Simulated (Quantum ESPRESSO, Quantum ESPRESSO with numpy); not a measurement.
# Carriers in Ba2SeO (invented, CuAu-ordered zincblende type), part 2 of 2

How do electrons and holes move in Ba2SeO (invented, CuAu-ordered zincblende type)? Find the band edges, their curvature and the transport coefficients against doping.

Quantum ESPRESSO 7.5; DFT PBE, scalar-relativistic, plane waves, GBRV ultrasoft pseudopotentials.

So far. Step 6 (Bands along a path): On this path the gap is direct, 1.83 eV, with the valence top at Γ and the conduction bottom at Γ. Step 9 (Curvature at the band edges): The refined gap is 1.832 eV, within a few meV of the value on the ground-state mesh. Spin–orbit coupling is left out, and with these heavy atoms it can move the edges and change the masses.

## (10) Transport from the interpolated bands

Boltzmann transport with one relaxation time: doping only moves the chemical potential, and τ drops out of the Seebeck and Hall coefficients.

This step: DFT PBE, scalar-relativistic, plane waves, GBRV ultrasoft pseudopotentials (Quantum ESPRESSO with numpy post-processing).

This step gave:

- hole density-of-states mass at 300 K: 3.68 m_e, all valleys
- electron density-of-states mass at 300 K: 0.43 m_e, all valleys; rough where light
- gap used: 1.832 eV

Rigid bands, constant relaxation time; rows that the mesh does not resolve are left out; y agrees with x. Transport, by row, the first 40 of 48 rows:

```csv
T (K),"doping (cm^-3, + holes)",mu - E_VBM (eV),S x (uV/K),S z (uV/K),sigma/tau x (1/(Ω m s)),sigma/tau z (1/(Ω m s)),kappa_e/tau x (W/(m K s)),kappa_e/tau z (W/(m K s)),S² sigma/tau x (W/(m K² s)),S² sigma/tau z (W/(m K² s)),"R_H, B along z (cm³/C)",Lorenz number (1e-8 V²/K²),conductivity mass (m_e),minority/majority carriers,mean S with tau ~ 1/DOS (uV/K)
300,-1.00e21,2.428,-15,-20.1,2.45e19,5.66e19,1.78e14,4.12e14,5.50e9,2.29e10,-0.00627,2.42,0.801,2.90e-42,0.9
300,-3.00e20,2.153,-30.1,-36,1.12e19,2.09e19,7.98e13,1.51e14,1.01e10,2.72e10,-0.0207,2.39,0.586,4.00e-37,-10.8
300,-1.00e20,1.999,-59.6,-64.2,4.62e18,7.75e18,3.13e13,5.35e13,1.64e10,3.20e10,-0.0624,2.28,0.497,4.70e-34,-32
300,-3.00e19,1.904,-118.4,-122.1,1.54e18,2.46e18,9.52e12,1.56e13,2.16e10,3.67e10,-0.209,2.08,0.458,6.20e-32,-79.5
300,-1.00e19,1.853,-193.9,-197.6,5.33e17,8.37e17,3.07e12,4.96e12,2.00e10,3.27e10,-0.627,1.94,0.444,1.30e-30,-149.4
300,-3.00e18,1.813,-289.9,-293.5,1.62e17,2.53e17,9.01e11,1.45e12,1.36e10,2.18e10,-2.09,1.87,0.439,2.00e-29,-242.3
300,-1.00e18,1.782,-382.2,-385.8,5.44e16,8.46e16,2.98e11,4.78e11,7.94e9,1.26e10,-6.27,1.85,0.437,2.00e-28,-333.5
300,-1.00e17,1.722,-579.6,-583.2,5.45e15,8.47e15,2.97e10,4.76e10,1.83e9,2.88e9,-62.6,1.84,0.436,2.10e-26,-530.4
300,1.00e17,0.1934,883.9,870,1.19e15,1.18e15,7.73e9,7.17e9,9.33e8,8.91e8,74.5,2.12,2.37,2.10e-26,779.7
300,1.00e18,0.1338,685.6,671.7,1.19e16,1.18e16,7.73e10,7.17e10,5.61e9,5.31e9,7.45,2.12,2.37,2.10e-28,581.4
300,3.00e18,0.1053,591.2,577.2,3.58e16,3.53e16,2.32e11,2.15e11,1.25e10,1.18e10,2.49,2.12,2.37,2.30e-29,486.9
300,1.00e19,0.074,488.2,474.2,1.19e17,1.17e17,7.70e11,7.15e11,2.84e10,2.63e10,0.746,2.12,2.38,2.10e-30,383.7
300,3.00e19,0.0448,395.6,381.4,3.55e17,3.48e17,2.29e12,2.13e12,5.55e10,5.07e10,0.249,2.12,2.4,2.20e-31,290.8
300,1.00e20,0.0113,298.7,284.1,1.16e18,1.13e18,7.42e12,6.94e12,1.03e11,9.10e10,0.0755,2.11,2.46,1.80e-32,192.8
300,3.00e20,-0.0229,219.9,204.8,3.31e18,3.14e18,2.05e13,1.96e13,1.60e11,1.32e11,0.0257,2.07,2.6,1.60e-33,114.3
300,1.00e21,-0.069,144.9,134.9,1.00e19,8.82e18,5.59e13,5.58e13,2.11e11,1.60e11,0.00803,1.93,2.92,8.30e-35,63.3
600,-1.00e21,2.419,-30,-39.8,2.41e19,5.57e19,3.40e14,7.93e14,2.17e10,8.84e10,-0.00636,2.36,0.814,3.70e-21,1.3
600,-3.00e20,2.142,-60,-70.6,1.08e19,2.06e19,1.44e14,2.84e14,3.90e10,1.03e11,-0.021,2.26,0.601,2.60e-18,-24.1
600,-1.00e20,1.982,-111.3,-120.4,4.37e18,7.53e18,5.31e13,9.70e13,5.42e10,1.09e11,-0.0631,2.08,0.519,1.70e-16,-68.1
600,-3.00e19,1.873,-192.4,-200.3,1.43e18,2.36e18,1.60e13,2.84e13,5.30e10,9.49e10,-0.21,1.93,0.485,4.80e-15,-143
600,-1.00e19,1.801,-279.2,-286.8,4.90e17,8.00e17,5.30e12,9.30e12,3.82e10,6.58e10,-0.631,1.86,0.475,5.80e-14,-227.3
600,-3.00e18,1.733,-380.1,-387.5,1.49e17,2.41e17,1.58e12,2.77e12,2.15e10,3.62e10,-2.1,1.84,0.471,7.20e-13,-327.1
600,-1.00e18,1.675,-473.9,-481.2,4.97e16,8.05e16,5.27e11,9.20e11,1.12e10,1.87e10,-6.31,1.83,0.47,6.70e-12,-420.6
600,-1.00e17,1.555,-671.9,-679.2,4.98e15,8.06e15,5.27e10,9.19e10,2.25e9,3.72e9,-63.1,1.83,0.469,6.80e-10,-618.5
600,1.00e17,0.4633,993.1,990.2,8.91e14,8.18e14,7.95e9,7.44e9,8.79e8,8.02e8,88.5,1.5,3.25,6.80e-10,902.7
600,1.00e18,0.3442,794.7,791.8,8.91e15,8.18e15,7.95e10,7.44e10,5.63e9,5.13e9,8.85,1.5,3.25,6.80e-12,704.3
600,3.00e18,0.2874,700.1,697.1,2.67e16,2.45e16,2.39e11,2.23e11,1.31e10,1.19e10,2.95,1.5,3.25,7.50e-13,609.7
600,1.00e19,0.225,596.4,593.5,8.90e16,8.17e16,7.94e11,7.43e11,3.17e10,2.88e10,0.885,1.5,3.25,6.80e-14,506.1
600,3.00e19,0.1679,502.1,499.2,2.67e17,2.44e17,2.38e12,2.22e12,6.72e10,6.09e10,0.295,1.5,3.26,7.50e-15,412.1
600,1.00e20,0.1046,399.3,396.7,8.83e17,8.08e17,7.86e12,7.33e12,1.41e11,1.27e11,0.0889,1.49,3.29,6.60e-16,310.4
600,3.00e20,0.0449,307.1,305.4,2.60e18,2.37e18,2.31e13,2.14e13,2.45e11,2.21e11,0.0299,1.49,3.35,6.90e-17,221.6
600,1.00e21,-0.0268,209.7,210.9,8.20e18,7.39e18,7.33e13,6.55e13,3.61e11,3.29e11,0.00925,1.49,3.55,5.20e-18,135.5
900,-1.00e21,2.403,-45.2,-58.9,2.33e19,5.41e19,4.67e14,1.11e15,4.77e10,1.88e11,-0.00651,2.25,0.839,6.10e-14,0.1
900,-3.00e20,2.124,-88.6,-103.2,1.03e19,2.00e19,1.90e14,3.95e14,8.06e10,2.12e11,-0.0214,2.13,0.626,7.50e-12,-41.1
900,-1.00e20,1.954,-152.7,-165.9,4.06e18,7.24e18,6.87e13,1.35e14,9.47e10,1.99e11,-0.0642,1.97,0.55,2.00e-10,-101
900,-3.00e19,1.824,-242.4,-254.7,1.31e18,2.26e18,2.09e13,4.02e13,7.70e10,1.46e11,-0.214,1.87,0.52,3.60e-9,-187.7
900,-1.00e19,1.727,-332.6,-344.5,4.47e17,7.61e17,6.98e12,1.33e13,4.94e10,9.03e10,-0.641,1.83,0.511,3.70e-8,-276.7
900,-3.00e18,1.63,-434.7,-446.5,1.35e17,2.29e17,2.09e12,3.99e12,2.55e10,4.57e10,-2.14,1.82,0.508,4.40e-7,-378.3
900,-1.00e18,1.543,-528.9,-540.6,4.52e16,7.65e16,6.98e11,1.33e12,1.26e10,2.24e10,-6.41,1.81,0.507,4.00e-6,-472.4
900,-1.00e17,1.364,-726.9,-738.7,4.52e15,7.66e15,7.14e10,1.34e11,2.39e9,4.18e9,-64.1,1.84,0.506,4.00e-4,-670.5
```

Mean of the diagonal. The Seebeck coefficient by p-type doping:

```csv
p-type doping (cm^-3),300 K (μV/K),600 K (μV/K),900 K (μV/K)
1.0e17,879,992,1032
1.0e18,681,794,842
3.0e18,586,699,747
1.0e19,484,596,643
3.0e19,391,501,549
1.0e20,294,398,445
3.0e20,215,306,352
1.0e21,142,210,250
```

The density of states has structure finer than the step of the table below, so its rows give means over 0.2 eV, whole bins alone (the curve runs from -1.5 to 3.32 eV). Peaks (eV: height): -1.00: 13.2, -0.80: 14.9, -0.56: 13.6, -0.40: 11.6, -0.30: 12.7, 2.98: 9.32.

Density of states against energy, zero at the valence-band maximum; means over each step:

energy (eV), density of states (states/eV/cell) and a bar:
```
     -1.4        0.9 ##
     -1.2        6.3 ################
     -1.0       10.6 ###########################
     -0.8       11.0 ############################
     -0.6       11.6 ##############################
     -0.4        9.7 #########################
     -0.2        8.9 #######################
      0.0        1.2 ###
      0.2        0.0 
      0.4        0.0 
      0.6        0.0 
      0.8        0.0 
      1.0        0.0 
      1.2        0.0 
      1.4        0.0 
      1.6        0.0 
      1.8        0.0 
      2.0        0.1 
      2.2        0.3 #
      2.4        0.5 #
      2.6        0.8 ##
      2.8        1.7 ####
      3.0        5.6 ##############
      3.2        0.9 ##
```

Settings: bands on 12×12×10 points, 1095 star functions (5 a point), sums on 72×72×55; no shift of the gap.

The thermal density-of-states mass of electrons, 0.43 mₑ, agrees with 0.42 mₑ from the curvature and the valley count.

## (11) Summary of results

```
gap                                                      : 1.832 eV, direct
valence-band maximum                                     : Γ
conduction-band minimum                                  : Γ
electron masses (mₑ)                                     : 0.319, 0.476, 0.476
hole masses along [100], from the top branch down (mₑ)   : 3.35, 0.916
hole masses along [001], from the top branch down (mₑ)   : 1.63, 1.63
Seebeck coefficient at 300 K, n-type 1e19 cm⁻³ (x, y, z) : -194, -194, -198 µV/K
Seebeck coefficient at 300 K, p-type 1e19 cm⁻³ (x, y, z) : 488, 488, 474 µV/K
```

In words: Ba2SeO (invented, CuAu-ordered zincblende type) has a direct gap of 1.83 eV at this level, from Γ to Γ, with conductivity masses of 0.41 mₑ (from the curvature) for electrons and 2.4 mₑ (thermal average) for holes. The valence top is 2-fold degenerate, so holes have several branches whose masses depend on direction. At 1e20 cm⁻³ and 300 K the power factor over τ is larger for holes, by a factor of 4.6; equal relaxation times are assumed, which favours heavy bands. Between 1e17 and 1e18 cm⁻³ the Seebeck coefficient of holes falls by 198 µV/K, the (k/e) ln 10 = 198 µV/K a decade of a non-degenerate gas. Semilocal functionals usually give gaps that are too small, and light masses that are too light along with them. Spin–orbit coupling is left out, which can shift and split bands of the heavier elements. The structure was built on a prototype and is not known to exist; its stability against other structures was not tested.

Measured cost of this study's runs, whether or not they are used above (Quantum ESPRESSO's pw.x, PBE, Ba2SeO, 4 atoms, cutoff 45 Ry), all on 4 MPI ranks of Arm Neoverse V1, shared host:

| run | k-mesh | dense mesh | runs | wall time |
| --- | --- | --- | --- | --- |
| SCF | 4×4×4 | – | 1 | 22 s |
| cell relaxation | 6×6×4 | – | 1 | 10 min |
| SCF | 6×6×4 | – | 1 | 35 s |
| states at fixed density | 12×12×10 | 12×12×10 | 1 | 96 s |
| bands at fixed density | – | – | 4 | 14 to 94 s each |

Each time is that of one step. Some steps read the files of earlier runs, which need not all be listed here.

[Launcher and loader lines and one remark on files are left out of these logs.]

[Logs are printed without paths, hosts, clocks, repeated set-up lines and the standing remarks that a program may print on its own settings, such as how far it seeks lower states.]

[Hosts, paths, dates, database ids (printed as entryN), source tags and the programs' standing remarks are cut or masked in the printed files.]
